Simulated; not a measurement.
# Stack of Ta2C(OH)2 MXene under blue phosphorene, shifted by two thirds of the diagonal in a perpendicular field

Aim: how the stack of Ta2C(OH)2 MXene under blue phosphorene, shifted by two thirds of the diagonal screens a field along its normal, and what the field does to its bands. A positive field points along +c.

Program: an electronic-structure code. Level of theory: plane-wave DFT, PBE-D3(BJ), built-in PAW, in the first sound run; inputs show where later runs differ. Results are calculated unless marked as measured.

### Step 1. The structure

The cell holds 9 atoms: 2 H, 2 O, 2 Ta, 1 C and 2 P. Its edges and angles: a = 3.253 Å, b = 3.253 Å, c = 52.600 Å, α = 90.0°, β = 90.0°, γ = 120.0°. Regions: layer 1: Ta2C(OH)2 MXene, 7 atoms (2 H, 2 O, 2 Ta and 1 C); layer 2: blue phosphorene, 2 atoms (2 P). Vacuum lies along c.

### Step 2. Relaxation

The starting cell is a guess, so the in-plane lattice and the atoms are relaxed first, with the slab cut off from its images along the normal.

Input file input.yaml:

```yaml
crystal:
  lattice:
    - [3.25304, 0.0, 0.0]
    - [-1.62652, 2.8172152795, 0.0]
    - [0.0, 0.0, 52.599675611]
  atoms:
    - { symbol: H, position: [0.3333333333, 0.6666666667, 0.3973408535] }
    - { symbol: O, position: [0.3333333333, 0.6666666667, 0.4159721471] }
    - { symbol: Ta, position: [0.6666666667, 0.3333333333, 0.437871761] }
    - { symbol: C, position: [0.0, 0.0, 0.4620720094] }
    - { symbol: Ta, position: [0.3333333333, 0.6666666667, 0.4862722579] }
    - { symbol: O, position: [0.6666666667, 0.3333333333, 0.5081718718] }
    - { symbol: H, position: [0.6666666667, 0.3333333333, 0.5268031654] }
    - { symbol: P, position: [0.3333333333, 0.6666666667, 0.5790848567] }
    - { symbol: P, position: [0.0, 0.0, 0.6026591465] }
  periodic: [true, true, false]
kpoints:
  mp_grid: { grid: [12, 12, 1] }
hamiltonian:
  xc: pbe
  dispersion: d3bj
scf:
  occupations: { method: fermi_dirac, width: 0.05 }
  convergence: { dr2_threshold: 1.0e-09 }
relax:
  f_tol: 0.004
  max_steps: 90
  cell: {}
output:
  write_potential: true
  write_density: true
  volumetric_format: npy
```

Started as:

```sh
$ dft run input.yaml --threads 4 --pin off --max-ram 6144MiB --backend cpu --events-out ev --progress --plain --runs-dir out
```

Numbers of over 12 decimals in the logs are rounded to 6 here.

The log of the run:

```text
Warning: relax.cell: scf.convergence.dr2_threshold = 1e-9 eV is looser than the 2.08031636689e-10 eV advised for a relaxation that steers and ends on the stress (1e-10 eV for each atom of the cell: 9, times the square of relax.cell.stress_2d_tol = 0.05 N/m over 20.8 Å (the atoms' height at the walk's start and 5 Å past either face), 2.404e-2 GPa, over a crystal's default 0.05). What an SCF threshold leaves in a stress goes as its square root, and in the free energy as the threshold itself, and one threshold admits the most on a small cell: [figures from the program's tests cut] Set scf.convergence.dr2_threshold to 2.08031636689e-10 eV or tighter. [rest of the remark cut]
Engine: dft, aarch64-unknown-linux-gnu
Pseudopotentials: kind: paw
Pseudopotential: H, paw, valence charge 1, recommended cutoff 420 eV (normal), H.paw
Pseudopotential: O, paw, valence charge 6, recommended cutoff 420 eV (normal), O.paw
Pseudopotential: Ta, paw, valence charge 13, recommended cutoff 420 eV (normal), Ta.paw
Pseudopotential: C, paw, valence charge 4, recommended cutoff 420 eV (normal), C.paw
Pseudopotential: P, paw, valence charge 5, recommended cutoff 420 eV (normal), P.paw
Functional definition: PBE
  parameter kappa = 0.804
  parameter beta = 0.066725
  exchange = pbe_x(kappa = kappa, mu = beta*pi^2/3)
  correlation = pbe_c(beta = beta)
Crystal: 9 atoms, lattice volume = 482.050 Å³
Basis set: ecut = 420 eV, 9607 PW (Γ), exchange–correlation on 48×48×720 points (8 copies of the dense FFT grid, shifted against one another)
Bands: 36, of which v1, the nominal top of the filled ones, is band 27 counted from 1 (26 counted from 0)
Symmetry: 6 space group operations
Space group: P3m1 (ITA 156), of the structure as read, at distance tolerance 7.8e-5 Å
k-points: 19 of 144 (time reversal used)
Non-local potential: H, projectors of the file, l = 0: 2, l = 1: 1
Non-local potential: O, projectors of the file, l = 0: 2, l = 1: 2, l = 2: 1
Non-local potential: Ta, projectors of the file, l = 0: 3, l = 1: 2, l = 2: 2, l = 3: 1
Non-local potential: C, projectors of the file, l = 0: 2, l = 1: 2, l = 2: 1
Non-local potential: P, projectors of the file, l = 0: 2, l = 1: 2, l = 2: 2
PAW form: soft (Blöchl's): semilocal exchange-correlation on the pseudo side does not see the compensation charge
PAW one-centre angular grid: H, 110 points (default); XC on 64 Gauss nodes
PAW one-centre angular grid: O, 110 points (default); XC on 64 Gauss nodes
PAW one-centre angular grid: Ta, 590 points (default); XC on 64 Gauss nodes
PAW one-centre angular grid: C, 110 points (default); XC on 64 Gauss nodes
PAW one-centre angular grid: P, 110 points (default); XC on 64 Gauss nodes
Initial density: superposition of atomic densities (neutral atoms: chi_scale 0, normalization atom), corrected by the library's trained network
Initial wavefunctions: pseudopotential atomic-orbital guess
Functional: x = pbe(κ = 0.804, μ = 0.219515), c = pbe(β = 0.066725)
SCF iter   1: F=—  HF=-22796.427186 eV  |F-HF|=—  |Δ(HF+E_count)|=         —  Δρ=4.69e-3  dr2=1.56e0  ethr=1.77e-3  ⟨swp⟩=15.0  Hψ=5264  notcnv=0  defer=1
preconditioner: auto → LDOS  [metal: Δε(μ)=0.050 eV  Ē_g=8.671 eV  σ=0.050 eV  W_gap=0.24  n_scr=30 (ndim 8)  ℏωp=9.9 eV  f_vac=0.730  D(μ)=2.63/eV (n_scr^D=16)  β→1.0]
SCF iter   2: F=—  HF=-22796.346516 eV  |F-HF|=—  |Δ(HF+E_count)|=   8.07e-2  Δρ=4.06e-3  dr2=4.85e-1  ethr=1.77e-3  ⟨swp⟩=4.6  Hψ=1657  notcnv=0  defer=23
SCF iter   3: F=—  HF=-22796.299616 eV  |F-HF|=—  |Δ(HF+E_count)|=   4.69e-2  Δρ=9.62e-4  dr2=1.12e-1  ethr=8.98e-4  ⟨swp⟩=3.8  Hψ=1289  notcnv=0  defer=23
SCF iter   4: F=—  HF=-22796.298762 eV  |F-HF|=—  |Δ(HF+E_count)|=   8.54e-4  Δρ=8.83e-4  dr2=3.97e-2  ethr=2.07e-4  ⟨swp⟩=3.5  Hψ=1216  notcnv=0  defer=18
SCF iter   5: F=—  HF=-22796.295287 eV  |F-HF|=—  |Δ(HF+E_count)|=   3.48e-3  Δρ=3.30e-4  dr2=8.19e-3  ethr=7.36e-5  ⟨swp⟩=2.6  Hψ=972  notcnv=0  defer=18
SCF iter   6: F=—  HF=-22796.295348 eV  |F-HF|=—  |Δ(HF+E_count)|=   6.17e-5  Δρ=3.65e-4  dr2=1.91e-3  ethr=1.52e-5  ⟨swp⟩=3.1  Hψ=1298  notcnv=0  defer=18
SCF iter   7: F=—  HF=-22796.295053 eV  |F-HF|=—  |Δ(HF+E_count)|=   2.96e-4  Δρ=1.33e-4  dr2=2.66e-4  ethr=3.53e-6  ⟨swp⟩=3.1  Hψ=1128  notcnv=0  defer=18
SCF iter   8: F=—  HF=-22796.295040 eV  |F-HF|=—  |Δ(HF+E_count)|=   1.25e-5  Δρ=6.23e-5  dr2=6.08e-5  ethr=4.93e-7  ⟨swp⟩=3.1  Hψ=1391  notcnv=0  defer=18
SCF iter   9: F=—  HF=-22796.295049 eV  |F-HF|=—  |Δ(HF+E_count)|=   8.92e-6  Δρ=3.06e-5  dr2=6.14e-6  ethr=1.13e-7  ⟨swp⟩=3.5  Hψ=1426  notcnv=0  defer=18
SCF iter  10: F=—  HF=-22796.295046 eV  |F-HF|=—  |Δ(HF+E_count)|=   2.48e-6  Δρ=7.76e-6  dr2=1.55e-6  ethr=1.14e-8  ⟨swp⟩=3.2  Hψ=1283  notcnv=0  defer=18
SCF iter  11: F=—  HF=-22796.294924 eV  |F-HF|=—  |Δ(HF+E_count)|=   1.22e-4  Δρ=2.41e-6  dr2=1.43e-7  ethr=2.86e-9  ⟨swp⟩=3.1  Hψ=1215  notcnv=0  defer=18
SCF iter  12: F=—  HF=-22796.294924 eV  |F-HF|=—  |Δ(HF+E_count)|=   1.04e-7  Δρ=1.58e-6  dr2=1.33e-8  ethr=2.65e-10  ⟨swp⟩=3.4  Hψ=1457  notcnv=0  defer=18
SCF iter  13: F=-22796.294924 eV  HF=-22796.294924 eV  |F-HF|=3.37e-9  |Δ(HF+E_count)|=   2.22e-8  Δρ=2.65e-7  dr2=6.36e-10  ethr=1.85e-12  ⟨swp⟩=12.1  Hψ=6974  notcnv=0
SCF 1 converged in 13 iterations: F = -22796.294924 eV  dr2 = 6.36e-10
  greatest PAW one-centre occupation: 0.999 electrons in one spin orbital (limit 2), on the Ta atom at site 4 (counted from 0), in its partial waves of l = 0
relax step   1: F+E_penalty+E_count = -22796.29492443 eV  Δ(F+E_penalty+E_count) = +0.000e0 eV  max|allowed force component| = 6.001e0 eV/Å  Δτ_max = 0.0000 Å  P = -7.054 N/m  Ω = 482.050 Å³  fix = [c, alpha, beta]  reactions: c +0.000 N/m  (13 SCF iters, accepted)
Crystal: 9 atoms, lattice volume = 477.425 Å³
Basis set: ecut = 420 eV, 9523 PW (Γ), exchange–correlation on 48×48×720 points (8 copies of the dense FFT grid, shifted against one another)
Initial density: handed on by an earlier stage of this run
Initial wavefunctions: those handed on with the density
SCF iter   1: F=—  HF=-22797.686430 eV  |F-HF|=—  |Δ(HF+E_count)|=         —  Δρ=8.75e-3  dr2=1.95e0  ethr=3.10e-3  ⟨swp⟩=18.7  Hψ=4616  notcnv=0  defer=4
preconditioner: auto → LDOS  [insulator: Δε(μ)=0.262 eV  Ē_g=8.940 eV  σ=0.050 eV  W_gap=0.65  n_scr=30 (ndim 8)  ℏωp=9.9 eV  f_vac=0.726  D(μ)=1.27/eV (n_scr^D=10)  ε∞_Penn≈2.2  β→1.0]
SCF iter   2: F=—  HF=-22797.859138 eV  |F-HF|=—  |Δ(HF+E_count)|=   1.73e-1  Δρ=9.45e-3  dr2=2.22e1  ethr=3.10e-3  ⟨swp⟩=4.0  Hψ=1604  notcnv=0  defer=29  recentre
[...]
relax step   6: F+E_penalty+E_count = -22797.67484151 eV  Δ(F+E_penalty+E_count) = -5.304e-4 eV  max|allowed force component| = 4.445e-2 eV/Å  Δτ_max = 0.0200 Å  P = +0.197 N/m  Ω = 467.517 Å³  energy of the carried Pulay correction = +7.823e-3 eV  fix = [c, alpha, beta]  reactions: c +0.000 N/m  (9 SCF iters, accepted)
relax step   7: F+E_penalty+E_count = -22797.67500346 eV  Δ(F+E_penalty+E_count) = -1.619e-4 eV  max|allowed force component| = 1.140e-2 eV/Å  Δτ_max = 0.0037 Å  P = +0.014 N/m  Ω = 467.649 Å³  energy of the carried Pulay correction = +7.751e-3 eV  fix = [c, alpha, beta]  reactions: c +0.000 N/m  (8 SCF iters, accepted)
relax step   8: F+E_penalty+E_count = -22797.67499339 eV  Δ(F+E_penalty+E_count) = +1.006e-5 eV  max|allowed force component| = 7.490e-3 eV/Å  Δτ_max = 0.0012 Å  P = +0.000 N/m  Ω = 467.674 Å³  energy of the carried Pulay correction = +7.737e-3 eV  fix = [c, alpha, beta]  reactions: c +0.000 N/m  (6 SCF iters, accepted)
relax step   9: F+E_penalty+E_count = -22797.67499629 eV  Δ(F+E_penalty+E_count) = -2.896e-6 eV  max|allowed force component| = 3.091e-4 eV/Å  Δτ_max = 0.0003 Å  P = -0.000 N/m  Ω = 467.672 Å³  energy of the carried Pulay correction = +7.738e-3 eV  fix = [c, alpha, beta]  reactions: c -0.000 N/m  (6 SCF iters, accepted)
relax step  10: F+E_penalty+E_count = -22797.66836786 eV  Δ(F+E_penalty+E_count) = +6.628e-3 eV  max|allowed force component| = 1.448e-3 eV/Å  Δτ_max = 0.0000 Å  P = -0.134 N/m  Ω = 467.672 Å³  fix = [c, alpha, beta]  reactions: c -0.000 N/m  stress off target by 1.34e-1 N/m on what of the cell is left free  SCF on the basis re-selected at this cell (its energy is not comparable with the rows above)  (6 SCF iters)
relax step  11: F+E_penalty+E_count = -22797.66860912 eV  Δ(F+E_penalty+E_count) = -2.413e-4 eV  max|allowed force component| = 3.230e-3 eV/Å  Δτ_max = 0.0012 Å  P = -0.012 N/m  Ω = 467.301 Å³  energy of the carried Pulay correction = +2.073e-4 eV  fix = [c, alpha, beta]  reactions: c -0.000 N/m  (7 SCF iters, accepted)
iter 1 solved again at ethr=1.28e-7 eV; its pass at ethr=3.10e-3 eV (dr2=6.92e-5 eV) is discarded
SCF iter   1: F=—  HF=-22797.668498 eV  |F-HF|=—  |Δ(HF+E_count)|=         —  Δρ=2.37e-6  dr2=5.37e-9  ethr=1.28e-7  ⟨swp⟩=7.1  Hψ=9033  notcnv=0
eigensolver tolerance schedule: the retry pair's looser diagonalisation over-reported the residual by 12866.56 of it (diagonalisation noise at 1.13 of the residual, at the tolerance the schedule requests for it); recorded, not acted on — ethr = c·dr2/N_el stays at c = 1.0e-1
preconditioner: auto → LDOS  [metal: Δε(μ)=0.084 eV  Ē_g=8.975 eV  σ=0.050 eV  W_gap=0.38  n_scr=30 (ndim 8)  ℏωp=10.0 eV  f_vac=0.747  D(μ)=2.35/eV (n_scr^D=14)  β→1.0]
SCF iter   2: F=—  HF=-22797.668412 eV  |F-HF|=—  |Δ(HF+E_count)|=   8.54e-5  Δρ=7.93e-7  dr2=3.92e-9  ethr=9.95e-12  ⟨swp⟩=6.7  Hψ=2970  notcnv=0
SCF iter   3: F=-22797.668412 eV  HF=-22797.668412 eV  |F-HF|=5.20e-10  |Δ(HF+E_count)|=  6.33e-10  Δρ=3.03e-7  dr2=3.18e-10  ethr=1.85e-12  ⟨swp⟩=19.6  Hψ=7564  notcnv=0
SCF 12 converged in 3 iterations: F = -22797.668412 eV  dr2 = 3.18e-10
relax step  12: F+E_penalty+E_count = -22797.66841244 eV  Δ(F+E_penalty+E_count) = +1.967e-4 eV  max|allowed force component| = 3.225e-3 eV/Å  Δτ_max = 0.0000 Å  P = -0.014 N/m  Ω = 467.301 Å³  fix = [c, alpha, beta]  reactions: c -0.000 N/m  stress off target by 1.45e-2 N/m on what of the cell is left free  SCF on the basis re-selected at this cell (its energy is not comparable with the rows above)  (3 SCF iters)
basis re-selected at this cell: Δ(F+E_penalty+E_count) = +1.967e-4 eV, ΔP = -0.002 N/m vs the last step (what re-selecting the basis moved, of the pressure what is left beyond the Pulay correction that the steps carried, after the strain that the cell walked since its last selection, with what the two solves' SCF thresholds leave and, on support functions, any second-order correction that the steps lacked; it is no m [...]
WARN: The output density's exchange-correlation potential varies sharply where the density is thin. Do not read a vacuum level from v_tot or v_xc, or from such a field of the output density. On a cell that repeats whose density bears no net charge and no dipole along the vacuum's axis use v_es (v_loc + v_h of the components); under efield.dipole_correction with no amplitude use v_es + v_field, which holds any externa [...]
SCF converged after 3 iterations
Free energy (F): -22797.668412 eV
Harris-Foulkes:  -22797.668412 eV  (|F-HF|=5.20e-10)
Internal energy: -22797.648569 eV  (E = F + TS)
E sigma→0 (E₀):  -22797.658491 eV
Entropy (-TS):   -0.019844 eV (-2.205 meV/atom)
Fermi energy:    -3.366107 eV
--- Per-component energies (eV) ---
  E_band       = -1206.381955
  E_kinetic    = 1346.268352
  E_local      = -298146.540851  (includes V_loc(G=0)·N_el)
  E_nonlocal   = 224.183735
  E_hartree    = 148247.210085
  E_xc         = -774.566747
  E_vxc        = -802.156036  (∫ρ·V_xc dr)
  E_paw        = -18349.970404  (= ΣΔE_a)
  E_vpaw       = -322.557375  (= ΣTr[D̂ρ^β])
  E_aug_tail   = 0.002894  (compensation charges beyond the density's cutoff)
  E_ewald      = 144657.771810
  E_disp       = -2.007445  (pairwise vdW)
  E_smearing   = -0.019844  (= −TS)
  E_closure    = -0.000000  (closes the sum)
  Σ components = -22797.668412   (vs F -22797.668412, Δ=0.00e0)
--- Forces (eV/Å), atoms counted from 1 ---
  atom   1  H      0.00000000    -0.00000000     0.00078353
  atom   2  O     -0.00000000    -0.00000000    -0.00061393
  atom   3  Ta     0.00000000     0.00000000    -0.00322464
  atom   4  C     -0.00000000    -0.00000000     0.00011595
  atom   5  Ta    -0.00000000    -0.00000000     0.00262792
  atom   6  O      0.00000000     0.00000000    -0.00024047
  atom   7  H      0.00000000     0.00000000    -0.00004023
  atom   8  P     -0.00000000    -0.00000000     0.00017234
  atom   9  P      0.00000000     0.00000000     0.00041864
  max |Σ_I F_I| component: 8.90e-7 eV/Å
--- 2D stress c σ (N/m, compression-positive) ---
       -0.014481       0.000000      -0.000000
        0.000000      -0.014481      -0.000000
       -0.000000      -0.000000      -0.000000
  P = ½ c Tr σ = -0.0145 N/m
--- Band table (eV; the first three rows and the last of 19) ---
  k-point 0: bands = [... 23 lower, -5.1472, -5.1472, -4.8703, -4.8703, -3.9827, -3.6045, -2.3336, -1.4954, ... 5 higher]
  k-point 1: bands = [... 23 lower, -6.0564, -5.4230, -5.0575, -4.6720, -3.9088, -3.4640, -2.0001, -1.6998, ... 5 higher]
  k-point 2: bands = [... 23 lower, -6.0088, -5.9086, -5.5428, -4.1605, -3.7048, -3.1024, -2.2139, -1.8870, ... 5 higher]
  k-point 18: bands = [... 23 lower, -7.2858, -7.1035, -3.9548, -3.8393, -3.8157, -3.3948, -1.2564, -1.0124, ... 5 higher]
  the weakly bound empty levels are not read free of the cell's end (no_gap_told)
--- Relaxed structure (10 steps of the walk, 10 accepted, 2 SCFs on fresh bases) ---
  F+E_penalty+E_count = -22797.66841244 eV   max|allowed force component| = 3.225e-3 eV/Å   (the final SCF, on the basis selected at the relaxed cell)
  cell:  # Å, volume = 467.3009 Å³
    - [3.202886, 0, 0]
    - [-1.601443, 2.773780, 0]
    - [0, 0, 52.599675611]
  atoms:
    - { symbol: H, position: [0.333333, 0.666667, 0.400071] }
    - { symbol: O, position: [0.333333, 0.666667, 0.418666] }
    - { symbol: Ta, position: [0.666667, 0.333333, 0.444640] }
    - { symbol: C, position: [-1.8503717076816678e-17, -2.101656754394894e-17, 0.465570] }
    - { symbol: Ta, position: [0.333333, 0.666667, 0.486791] }
    - { symbol: O, position: [0.666667, 0.333333, 0.511491] }
    - { symbol: H, position: [0.666667, 0.333333, 0.530293] }
    - { symbol: P, position: [0.333333, 0.666667, 0.567578] }
    - { symbol: P, position: [-1.8503717076816678e-17, -2.101656754394894e-17, 0.591149] }
```

The job ended after 1.7 min (4 threads of Arm Neoverse V2, shared host; peak memory 0.97 GiB).

Relaxation path:

| step | energy less that of the first step (eV) | largest force component (eV/Å) | volume (Å³) |
| --- | --- | --- | --- |
| 1 | 0.0000 | 6.0008 | 482.05 |
| 2 | -1.2067 | 0.8728 | 477.42 |
| 3 | -1.3017 | 0.2738 | 469.37 |
| 4 | -1.3574 | 0.2121 | 465.66 |
| 5 | -1.3794 | 0.2577 | 466.48 |
| 6 | -1.3799 | 0.0444 | 467.52 |
| 7 | -1.3801 | 0.0114 | 467.65 |
| 8 | -1.3801 | 0.0075 | 467.67 |
| 9 | -1.3801 | 0.0003 | 467.67 |
| 10* | -1.3734 | 0.0014 | 467.67 |
| 11 | -1.3737 | 0.0032 | 467.30 |
| 12* | -1.3735 | 0.0032 | 467.30 |

Relaxation steps marked * repeat the geometry before them on a plane-wave basis chosen anew for their cell, so energy and pressure can jump there.

Forces are held to the 6 operations that the run works with; a distortion that breaks them can't arise in this run.

| cell as run | before | after | change |
| --- | --- | --- | --- |
| a (Å) | 3.253 | 3.203 | -1.5 % |
| b (Å) | 3.253 | 3.203 | -1.5 % |

The atoms that moved most (Å, along periodic axes as changes of fractional coordinates times the final cell, across vacuum about the mean position):

| atom | dx | dy | dz | length |
| --- | --- | --- | --- | --- |
| P9 | 0.000 | 0.000 | -0.605 | 0.605 |
| P8 | 0.000 | 0.000 | -0.605 | 0.605 |
| Ta3 | 0.000 | 0.000 | 0.356 | 0.356 |
| C4 | 0.000 | 0.000 | 0.184 | 0.184 |
| H7 | 0.000 | 0.000 | 0.184 | 0.184 |
| O6 | 0.000 | 0.000 | 0.175 | 0.175 |
| H1 | 0.000 | 0.000 | 0.144 | 0.144 |
| O2 | 0.000 | 0.000 | 0.142 | 0.142 |

Final coordinates:

```cif
data_structure
_symmetry_space_group_name_H-M 'P 1'
_symmetry_Int_Tables_number 1
_cell_length_a 3.2029
_cell_length_b 3.2029
_cell_length_c 52.5997
_cell_angle_alpha 90.000
_cell_angle_beta 90.000
_cell_angle_gamma 120.000
_cell_volume 467.30
loop_
_atom_site_label
_atom_site_type_symbol
_atom_site_fract_x
_atom_site_fract_y
_atom_site_fract_z
_atom_site_occupancy
H1 H 0.33333 0.66667 0.40007 1
O2 O 0.33333 0.66667 0.41867 1
Ta3 Ta 0.66667 0.33333 0.44464 1
C4 C 0.00000 0.00000 0.46557 1
Ta5 Ta 0.33333 0.66667 0.48679 1
O6 O 0.66667 0.33333 0.51149 1
H7 H 0.66667 0.33333 0.53029 1
P8 P 0.33333 0.66667 0.56758 1
P9 P 0.00000 0.00000 0.59115 1
```

Numbers from this step:

| Property | Result |
| --- | --- |
| energy at zero smearing | -22797.6585 eV |

The lattice constant a goes from 3.253 to 3.203 Å.

(Part 1 of 3 ends here.)

[Logs are printed without paths, hosts, clocks, repeated set-up lines and the standing remarks that a program may print on its own settings, such as how far it seeks lower states.]

[Hosts, paths, dates, database ids (printed as entryN), source tags and the programs' standing remarks are cut or masked in the printed files.]

[Maps of the electrostatic potential energy from the program leave out the sawtooth potential of an applied field or a dipole correction, so their vacuum need not be flat; planar profiles and work functions include it.]
